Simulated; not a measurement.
# Scatterers in a linear W chain

Which defect blocks the current most, and in which spin?

Program: an electronic-structure code. Level of theory: DFT LDA, plane waves, PAW; relaxation of a chain's period, in the first sound run; inputs show where later runs differ. Results are calculated unless marked as measured.

**1. Starting point**

The cell holds 1 atom: 1 W. Cell: a = 7.500 Å, b = 7.500 Å, c = 3.013 Å, α = 90.0°, β = 90.0°, γ = 90.0°. Vacuum lies along a and b. The structure's axis is c.

**2. Relaxation of atoms and period**

Band widths follow the bond lengths, so the chain is relaxed first. The atoms and the third cell vector are free; the box across stays fixed as vacuum. Moments are seeded so that a magnetic state can form if it lies lower. A Fermi-Dirac smearing is set since the result may be a metal. The pressure printed is a third of the stress's trace over the whole box, vacuum included; only the stress along the axis is relaxed.

input.yaml reads:

```yaml
crystal:
  lattice:
    - [7.5, 0.0, 0.0]
    - [0.0, 7.5, 0.0]
    - [0.0, 0.0, 3.0132]
  atoms:
    - { symbol: W, position: [0.5, 0.5, 0.0], spin: 2.0 }
magnetization:
  spin_polarized: true
kpoints:
  mp_grid: { grid: [1, 1, 27] }
scf:
  occupations: { method: fermi_dirac, width: 0.05 }
hamiltonian:
  xc: lda
relax:
  cell: { fix: [a, b, alpha, beta, gamma] }
  max_steps: 60
```

Started as:

```bash
dft run input.yaml --threads 4 --pin off --max-ram 8192MiB --backend cpu --events-out ev --progress --plain --runs-dir out
```

Numbers of over 12 decimals in the logs are rounded to 6 here.

The program printed:

```text
Engine: dft, x86_64-unknown-linux-gnu
Pseudopotentials: kind: paw
Pseudopotential: W, paw, valence charge 14, recommended cutoff 420 eV (normal), W.paw
Functional definition: SPW92
  exchange = slater_x
  correlation = pw_c
Crystal: 1 atoms, lattice volume = 169.493 Å³
Basis set: ecut = 420 eV, 3323 PW (Γ)
Bands: 12, of which v1, the nominal top of the filled ones, is band 7 counted from 1 (6 counted from 0)
Symmetry: 16 space group operations
Space group: P4/mmm (ITA 123), of the structure as read, at distance tolerance 5.5e-5 Å
Magnetic group: BNS 123.339 (UNI 999), of the structure as read, at distance tolerance 5.5e-5 Å
k-points: 14 of 27
Non-local potential: W, projectors of the file, l = 0: 3, l = 1: 2, l = 2: 2, l = 3: 1
PAW form: soft (Blöchl's): semilocal exchange-correlation on the pseudo side does not see the compensation charge
PAW frozen core: W, regenerated for the run's functional, and the local potential with it (the file was generated under x = pbe(κ = 0.804, μ = 0.219515), c = pbe(β = 0.066725))
PAW one-centre angular grid: W, 590 points (default); XC on 64 Gauss nodes
Initial density: superposition of atomic densities (neutral atoms: chi_scale 0, normalization atom)
Starting moments: Σ|m| = 2 μB on 1 of 1 site
Initial wavefunctions: pseudopotential atomic-orbital guess
Functional: x = slater, c = lda
iter 1 solved again at ethr=2.86e-3 eV; its pass at ethr=3.10e-3 eV (dr2=4.00e-1 eV) is discarded
SCF iter   1: F=—  HF=-10121.417494 eV  |F-HF|=—  |Δ(HF+E_count)|=         —  Δρ=1.28e-2 (↑5.37e-3 ↓1.28e-2)  dr2=4.08e-1  dr2_m=9.80e-2  M=2.327 μB ∫|m|=2.328 μB  β_m=0.30  ethr=2.86e-3  ⟨swp⟩=1.0  Hψ=2391  notcnv=0
Mixer restart at iter 1: flushing history
preconditioner: auto → LDOS  [metal: Δε(μ)=0.041 eV  Ē_g=3.320 eV  σ=0.050 eV  W_gap=0.20  n_scr=12 (ndim 8)  ℏωp=7.0 eV  f_vac=0.606  D(μ)=5.41/eV (n_scr^D=42)]
spin=Collinear: LDOS preconditioning applied to the charge; magnetization (m = ρ↑ − ρ↓) channel mixes plain (no charge-response kernel on spin).
SCF iter   2: F=—  HF=-10121.405953 eV  |F-HF|=—  |Δ(HF+E_count)|=   1.15e-2  Δρ=9.12e-3 (↑5.26e-3 ↓9.12e-3)  dr2=1.76e-1  dr2_m=6.39e-2  M=2.439 μB ∫|m|=2.439 μB  β_m=0.60  ethr=2.86e-3  ⟨swp⟩=1.1  Hψ=342  notcnv=0
SCF iter   3: F=—  HF=-10121.578473 eV  |F-HF|=—  |Δ(HF+E_count)|=         —  Δρ=1.24e-2 (↑1.24e-2 ↓9.83e-3)  dr2=6.79e-2  dr2_m=1.73e-1  M=3.548 μB ∫|m|=3.548 μB  β_m=0.60  ethr=1.26e-3  ⟨swp⟩=2.1  Hψ=631  notcnv=0
Mixer restart at iter 3: flushing history
SCF iter   4: F=—  HF=-10121.608063 eV  |F-HF|=—  |Δ(HF+E_count)|=   2.96e-2  Δρ=7.16e-3 (↑7.16e-3 ↓5.33e-3)  dr2=2.57e-2  dr2_m=5.68e-2  M=3.778 μB ∫|m|=3.778 μB  β_m=0.80  ethr=4.85e-4  ⟨swp⟩=2.7  Hψ=641  notcnv=0
SCF iter   5: F=—  HF=-10121.653261 eV  |F-HF|=—  |Δ(HF+E_count)|=   4.52e-2  Δρ=1.67e-3 (↑1.01e-3 ↓1.67e-3)  dr2=1.56e-3  dr2_m=2.24e-3  M=4.134 μB ∫|m|=4.134 μB  β_m=0.90  ethr=1.84e-4  ⟨swp⟩=2.8  Hψ=740  notcnv=0
SCF iter   6: F=—  HF=-10121.656048 eV  |F-HF|=—  |Δ(HF+E_count)|=   2.79e-3  Δρ=1.02e-3 (↑1.02e-3 ↓1.02e-3)  dr2=1.64e-4  dr2_m=1.57e-3  M=4.245 μB ∫|m|=4.245 μB  β_m=0.95  ethr=1.12e-5  ⟨swp⟩=2.2  Hψ=634  notcnv=0
SCF iter   7: F=—  HF=-10121.656334 eV  |F-HF|=—  |Δ(HF+E_count)|=   2.87e-4  Δρ=3.01e-4 (↑3.01e-4 ↓1.86e-4)  dr2=6.10e-5  dr2_m=6.63e-5  M=4.319 μB ∫|m|=4.319 μB  β_m=0.97  ethr=1.17e-6  ⟨swp⟩=2.4  Hψ=561  notcnv=0  defer=2
SCF iter   8: F=—  HF=-10121.656446 eV  |F-HF|=—  |Δ(HF+E_count)|=   1.12e-4  Δρ=9.81e-5 (↑9.81e-5 ↓7.55e-5)  dr2=1.04e-5  dr2_m=9.26e-6  M=4.312 μB ∫|m|=4.312 μB  β_m=0.95  ethr=4.36e-7  ⟨swp⟩=2.3  Hψ=518  notcnv=0  defer=2
SCF iter   9: F=—  HF=-10121.656447 eV  |F-HF|=—  |Δ(HF+E_count)|=   6.63e-7  Δρ=1.41e-5 (↑1.41e-5 ↓1.40e-5)  dr2=2.91e-7  dr2_m=1.85e-7  M=4.314 μB ∫|m|=4.314 μB  β_m=0.97  ethr=7.43e-8  ⟨swp⟩=1.9  Hψ=465  notcnv=0  defer=2
SCF iter  10: F=—  HF=-10121.656448 eV  |F-HF|=—  |Δ(HF+E_count)|=   6.22e-7  Δρ=5.28e-6 (↑5.28e-6 ↓4.99e-6)  dr2=4.38e-8  dr2_m=2.97e-8  M=4.314 μB ∫|m|=4.314 μB  β_m=0.99  ethr=2.08e-9  ⟨swp⟩=2.4  Hψ=469  notcnv=0  defer=2
SCF iter  11: F=-10121.656448 eV  HF=-10121.656448 eV  |F-HF|=6.04e-10  |Δ(HF+E_count)|=  9.02e-10  Δρ=7.07e-7 (↑3.79e-7 ↓7.07e-7)  dr2=7.38e-10  dr2_m=1.75e-10  M=4.314 μB ∫|m|=4.314 μB  ethr=3.13e-10  ⟨swp⟩=2.0  Hψ=1108  notcnv=0
SCF 1 converged in 11 iterations: F = -10121.656448 eV  dr2 = 7.38e-10
  greatest PAW one-centre occupation: 1.000 electrons in one spin orbital (limit 2), on the W atom at site 0 (counted from 0), in its partial waves of l = 0
relax step   1: F+E_penalty+E_count = -10121.65644759 eV  Δ(F+E_penalty+E_count) = +0.000e0 eV  max|allowed force component| = 0.000e0 eV/Å  Δτ_max = 0.0000 Å  P = -1.689 GPa  Ω = 169.493 Å³  fix = [a, b, alpha, beta, gamma]  reactions: a -0.166, b -0.166 GPa  (11 SCF iters, dr2 threshold 1.00e-7 eV, accepted)
Crystal: 1 atoms, lattice volume = 161.230 Å³
Basis set: ecut = 420 eV, 3145 PW (Γ)
Initial density: handed on by an earlier stage of this run
Starting moments: Σ|m| = 2 μB on 1 of 1 site; this step starts from the density that it was given
Initial wavefunctions: those handed on with the density
iter 1 solved again at ethr=3.56e-4 eV; its pass at ethr=3.10e-3 eV (dr2=4.98e-2 eV) is discarded
SCF iter   1: F=—  HF=-10122.010256 eV  |F-HF|=—  |Δ(HF+E_count)|=         —  Δρ=8.95e-3 (↑8.42e-3 ↓8.95e-3)  dr2=5.05e-2  dr2_m=1.00e-1  M=3.544 μB ∫|m|=3.544 μB  β_m=0.30  ethr=3.56e-4  ⟨swp⟩=1.0  Hψ=2469  notcnv=0
preconditioner: auto → LDOS  [metal: Δε(μ)=0.020 eV  Ē_g=3.890 eV  σ=0.050 eV  W_gap=0.10  n_scr=12 (ndim 8)  ℏωp=7.2 eV  f_vac=0.626  D(μ)=3.21/eV (n_scr^D=20)]
spin=Collinear: LDOS preconditioning applied to the charge; magnetization (m = ρ↑ − ρ↓) channel mixes plain (no charge-response kernel on spin).
SCF iter   2: F=—  HF=-10121.982182 eV  |F-HF|=—  |Δ(HF+E_count)|=   2.81e-2  Δρ=6.15e-3 (↑5.98e-3 ↓6.15e-3)  dr2=2.20e-2  dr2_m=4.94e-2  M=3.540 μB ∫|m|=3.540 μB  β_m=0.63  ethr=3.56e-4  ⟨swp⟩=1.1  Hψ=341  notcnv=0
SCF iter   3: F=—  HF=-10121.960610 eV  |F-HF|=—  |Δ(HF+E_count)|=   2.16e-2  Δρ=6.93e-4 (↑6.93e-4 ↓5.89e-4)  dr2=3.14e-4  dr2_m=5.12e-4  M=3.492 μB ∫|m|=3.492 μB  β_m=0.75  ethr=1.57e-4  ⟨swp⟩=2.5  Hψ=614  notcnv=0
SCF iter   4: F=—  HF=-10121.961287 eV  |F-HF|=—  |Δ(HF+E_count)|=   6.77e-4  Δρ=2.73e-4 (↑2.73e-4 ↓2.37e-4)  dr2=7.62e-5  dr2_m=7.79e-5  M=3.456 μB ∫|m|=3.456 μB  β_m=0.83  ethr=2.25e-6  ⟨swp⟩=2.3  Hψ=575  notcnv=0
[...]
relax step   4: F+E_penalty+E_count = -10122.84809837 eV  Δ(F+E_penalty+E_count) = -4.584e-1 eV  max|allowed force component| = 0.000e0 eV/Å  Δτ_max = 0.0000 Å  P = -2.980 GPa  Ω = 144.704 Å³  energy of the carried Pulay correction = +4.133e-4 eV  fix = [a, b, alpha, beta, gamma]  reactions: a -0.240, b -0.240 GPa  (8 SCF iters, dr2 threshold 1.00e-7 eV, accepted)
[...]
relax step   5: F+E_penalty+E_count = -10123.34806383 eV  Δ(F+E_penalty+E_count) = -5.000e-1 eV  max|allowed force component| = 0.000e0 eV/Å  Δτ_max = 0.0000 Å  P = -2.855 GPa  Ω = 136.441 Å³  energy of the carried Pulay correction = +5.624e-4 eV  fix = [a, b, alpha, beta, gamma]  reactions: a -0.245, b -0.245 GPa  (11 SCF iters, dr2 threshold 1.00e-7 eV, accepted)
[...]
relax step   6: F+E_penalty+E_count = -10123.61444603 eV  Δ(F+E_penalty+E_count) = -2.664e-1 eV  max|allowed force component| = 0.000e0 eV/Å  Δτ_max = 0.0000 Å  P = -0.800 GPa  Ω = 128.179 Å³  energy of the carried Pulay correction = +7.180e-4 eV  fix = [a, b, alpha, beta, gamma]  reactions: a -0.243, b -0.243 GPa  (10 SCF iters, dr2 threshold 1.00e-7 eV, accepted)
[...]
relax step   7: F+E_penalty+E_count = -10123.62741743 eV  Δ(F+E_penalty+E_count) = -1.297e-2 eV  max|allowed force component| = 0.000e0 eV/Å  Δτ_max = 0.0000 Å  P = -0.019 GPa  Ω = 125.611 Å³  energy of the carried Pulay correction = +7.678e-4 eV  fix = [a, b, alpha, beta, gamma]  reactions: a -0.241, b -0.241 GPa  (8 SCF iters, dr2 threshold 1.00e-7 eV, accepted)
[...]
relax step   8: F+E_penalty+E_count = -10123.62791007 eV  Δ(F+E_penalty+E_count) = -4.926e-4 eV  max|allowed force component| = 0.000e0 eV/Å  Δτ_max = 0.0000 Å  P = -0.184 GPa  Ω = 126.077 Å³  energy of the carried Pulay correction = +7.587e-4 eV  fix = [a, b, alpha, beta, gamma]  reactions: a -0.241, b -0.241 GPa  (6 SCF iters, dr2 threshold 1.00e-7 eV, accepted)
[...]
relax step   9: F+E_penalty+E_count = -10123.62792713 eV  Δ(F+E_penalty+E_count) = -1.706e-5 eV  max|allowed force component| = 0.000e0 eV/Å  Δτ_max = 0.0000 Å  P = -0.162 GPa  Ω = 126.010 Å³  energy of the carried Pulay correction = +7.600e-4 eV  fix = [a, b, alpha, beta, gamma]  reactions: a -0.241, b -0.241 GPa  (6 SCF iters, dr2 threshold 1.28e-8 eV, accepted)
Initial wavefunctions: pseudopotential atomic-orbital guess (no wavefunctions were taken with the density)
iter 1 solved again at ethr=1.50e-7 eV; its pass at ethr=3.10e-3 eV (dr2=2.10e-5 eV) is discarded
SCF iter   1: F=—  HF=-10123.627591 eV  |F-HF|=—  |Δ(HF+E_count)|=         —  Δρ=3.00e-5 (↑3.00e-5 ↓3.00e-5)  dr2=6.28e-7  dr2_m=5.63e-14  M=0.000 μB ∫|m|=0.000 μB  β_m=0.65  ethr=1.50e-7  ⟨swp⟩=3.6  Hψ=3090  notcnv=0
preconditioner: auto → Resta (q_TF=auto, 1.892 Å⁻¹)  ε∞=3.2  [insulator: Δε(μ)=0.222 eV  Ē_g=5.514 eV  σ=0.050 eV  W_gap=0.79  n_scr=20 (ndim 8)  ℏωp=8.1 eV  f_vac=0.628  D(μ)=1.98/eV (n_scr^D=12)  ε∞_Penn≈3.2  vacuum switching on, ρ_ref=2.2e-3 e/Å³]
spin=Collinear: Resta preconditioning applied to the charge; magnetization (m = ρ↑ − ρ↓) channel mixes plain (no charge-response kernel on spin).
SCF iter   2: F=—  HF=-10123.627590 eV  |F-HF|=—  |Δ(HF+E_count)|=   6.34e-7  Δρ=1.10e-5 (↑1.10e-5 ↓1.10e-5)  dr2=7.95e-8  dr2_m=4.10e-14  M=0.000 μB ∫|m|=0.000 μB  β_m=0.61  ethr=4.49e-9  ⟨swp⟩=2.3  Hψ=534  notcnv=0
SCF iter   3: F=—  HF=-10123.627590 eV  |F-HF|=—  |Δ(HF+E_count)|=   1.15e-7  Δρ=2.03e-6 (↑2.03e-6 ↓2.03e-6)  dr2=7.36e-9  dr2_m=1.83e-14  M=0.000 μB ∫|m|=0.000 μB  β_m=0.76  ethr=5.68e-10  ⟨swp⟩=1.5  Hψ=380  notcnv=0
SCF iter   4: F=—  HF=-10123.627590 eV  |F-HF|=—  |Δ(HF+E_count)|=   2.30e-8  Δρ=2.16e-7 (↑2.16e-7 ↓2.14e-7)  dr2=5.77e-10  dr2_m=9.59e-15  M=0.000 μB ∫|m|=0.000 μB  β_m=0.88  ethr=5.26e-11  ⟨swp⟩=2.3  Hψ=458  notcnv=0
SCF iter   5: F=—  HF=-10123.627590 eV  |F-HF|=—  |Δ(HF+E_count)|=   1.14e-9  Δρ=4.05e-8 (↑4.03e-8 ↓4.05e-8)  dr2=7.44e-12  dr2_m=2.68e-15  M=0.000 μB ∫|m|=0.000 μB  β_m=0.92  ethr=4.12e-12  ⟨swp⟩=2.5  Hψ=516  notcnv=0
SCF iter   6: F=-10123.627590 eV  HF=-10123.627590 eV  |F-HF|=1.82e-12  |Δ(HF+E_count)|=  4.73e-11  Δρ=2.52e-8 (↑2.52e-8 ↓2.52e-8)  dr2=5.30e-12  dr2_m=3.13e-18  M=0.000 μB ∫|m|=0.000 μB  ethr=1.00e-12  ⟨swp⟩=4.0  Hψ=1274  notcnv=0
the starting moments were not kept: the SCF closed with an absolute magnetisation of 3.0e-9 μB, where they sum to 2 μB in size (1 site). That is at most 0.1 of that sum. Measured as dr2_m measures the in/out step, that magnetisation stands 1.4e-18 eV from none, at or under the dr2_threshold of 1.0e-11 eV: it is no larger than a step whose dr2_m would equal this threshold.
SCF 10 converged in 6 iterations: F = -10123.627590 eV  dr2 = 5.30e-12
relax step  10: F+E_penalty+E_count = -10123.62759042 eV  Δ(F+E_penalty+E_count) = +3.367e-4 eV  max|allowed force component| = 0.000e0 eV/Å  Δτ_max = 0.0000 Å  P = -0.162 GPa  Ω = 126.010 Å³  fix = [a, b, alpha, beta, gamma]  reactions: a -0.240, b -0.240 GPa  stress off target by 4.06e-3 GPa on what of the cell is left free  SCF on the basis re-selected at this cell (its energy is not comparable with the rows above)  (6 SCF iters)
basis re-selected at this cell: Δ(F+E_penalty+E_count) = +3.367e-4 eV, ΔP = -0.000 GPa vs the last step (what re-selecting the basis moved, of the pressure what is left beyond the Pulay correction that the steps carried, after the strain that the cell walked since its last selection, with what the two solves' SCF thresholds leave and, on support functions, any second-order correction that the steps lacked; it is no measure of the basis error at this ecutwfc). The dense FFT grid was sized anew with the basis: this SCF ran on 54×54×15 points, the steps before it on 54×54×24, so part of this shift can come from that change (see relax.cell in the input reference). [rest of the remark cut]
SCF converged after 6 iterations
Magnetization: 0.0000 μB (7.0000 up, 7.0000 down)
Absolute magnetization: 0.0000 μB (∫|ρ↑−ρ↓|, with the PAW one-centre terms)
Spin contamination: 0.0000 ħ² per cell (⟨S²⟩ above its minimum at these occupations)
Per-site moments (μB) at R_I (Å): [(1.2914516063935228e-9, 0.924074)]
Free energy (F): -10123.627590 eV
Harris-Foulkes:  -10123.627590 eV  (|F-HF|=1.82e-12)
Internal energy: -10123.609708 eV  (E = F + TS)
E sigma→0 (E₀):  -10123.618649 eV
Entropy (-TS):   -0.017882 eV (-17.882 meV/atom)
Fermi energy:    -1.548130 eV
--- Per-component energies (eV) ---
  E_band       = -407.445637
  E_kinetic    = 447.440477
  E_local      = -2973.159788  (includes V_loc(G=0)·N_el)
  E_nonlocal   = 12.793619
  E_hartree    = 1234.471787
  E_xc         = -259.495485
  E_vxc        = -231.820308  (∫ρ·V_xc dr)
  E_paw        = -8311.143830  (= ΣΔE_a)
  E_vpaw       = -131.643044  (= ΣTr[D̂ρ^β])
  E_aug_tail   = -0.000068  (compensation charges beyond the density's cutoff)
  E_ewald      = -274.799573
  E_core_change = 0.283153  (= ΣΔE_core)
  E_smearing   = -0.017882  (= −TS)
  E_closure    = 0.000000  (closes the sum)
  Σ components = -10123.627590   (vs F -10123.627590, Δ=0.00e0)
--- Forces (eV/Å), atoms counted from 1 ---
  atom   1  W      0.00000000    -0.00000000    -0.00000000
  max |Σ_I F_I| component: 3.79e-29 eV/Å
--- Stress (GPa, compression-positive) ---
       -0.240388       0.000000       0.000000
        0.000000      -0.240388      -0.000000
        0.000000      -0.000000      -0.004056
  P = ⅓ Tr σ = -0.1616 GPa (-1.616 kbar)
--- Relaxed structure (9 steps of the walk, 9 accepted, 1 SCFs on fresh bases) ---
  F+E_penalty+E_count = -10123.62759042 eV   max|allowed force component| = 0.000e0 eV/Å   (the final SCF, on the basis selected at the relaxed cell)
  cell:  # Å, volume = 126.0102 Å³
    - [7.5, 0.0, 0.0]
    - [0.0, 7.5, 0.0]
    - [0.0, 0.0, 2.240180]
  atoms:
    - { symbol: W, position: [0.5, 0.5, 0.0] }
```

Run time: 30 s. Hardware: 4 threads of AMD EPYC 7571, shared host; peak memory 0.47 GiB; 97 s of CPU time.

Relaxation path:

```csv
step,energy less that of the first step (eV),largest force component (eV/Å),pressure (GPa),volume (Å³)
1,0.0000,0.0000,-1.69,169.49
2,-0.3050,0.0000,-2.30,161.23
3,-0.7332,0.0000,-3.18,152.97
4,-1.1917,0.0000,-2.98,144.70
5,-1.6916,0.0000,-2.85,136.44
6,-1.9580,0.0000,-0.80,128.18
7,-1.9710,0.0000,-0.02,125.61
8,-1.9715,0.0000,-0.18,126.08
9,-1.9715,0.0000,-0.16,126.01
10*,-1.9711,0.0000,-0.16,126.01
```

Relaxation steps marked * repeat the geometry before them on a plane-wave basis chosen anew for their cell, so energy and pressure can jump there.

```csv
cell as run,before,after,change
c (Å),3.013,2.240,-25.7 %
```

Final coordinates:

```cif
data_structure
_symmetry_space_group_name_H-M 'P 1'
_symmetry_Int_Tables_number 1
_cell_length_a 7.5000
_cell_length_b 7.5000
_cell_length_c 2.2402
_cell_angle_alpha 90.000
_cell_angle_beta 90.000
_cell_angle_gamma 90.000
_cell_volume 126.01
loop_
_atom_site_label
_atom_site_type_symbol
_atom_site_fract_x
_atom_site_fract_y
_atom_site_fract_z
_atom_site_occupancy
W1 W 0.50000 0.50000 0.00000 1
```

This step gave:

```yaml
energy_at_zero_smearing: -10123.6186 eV
cell_length_along_the_wire: 2.240 Å
```

The cell's length comes to 2.240 Å with no moment. That is -26 % against the start, more than a small adjustment.

The cell shrank by 25.7 % in its periodic edges.

(Part 1 of 4 ends here.)

[Logs are printed without paths, hosts, clocks, repeated set-up lines and the standing remarks that a program may print on its own settings, such as how far it seeks lower states.]

[Hosts, paths, dates, database ids (printed as entryN), source tags and the programs' standing remarks are cut or masked in the printed files.]
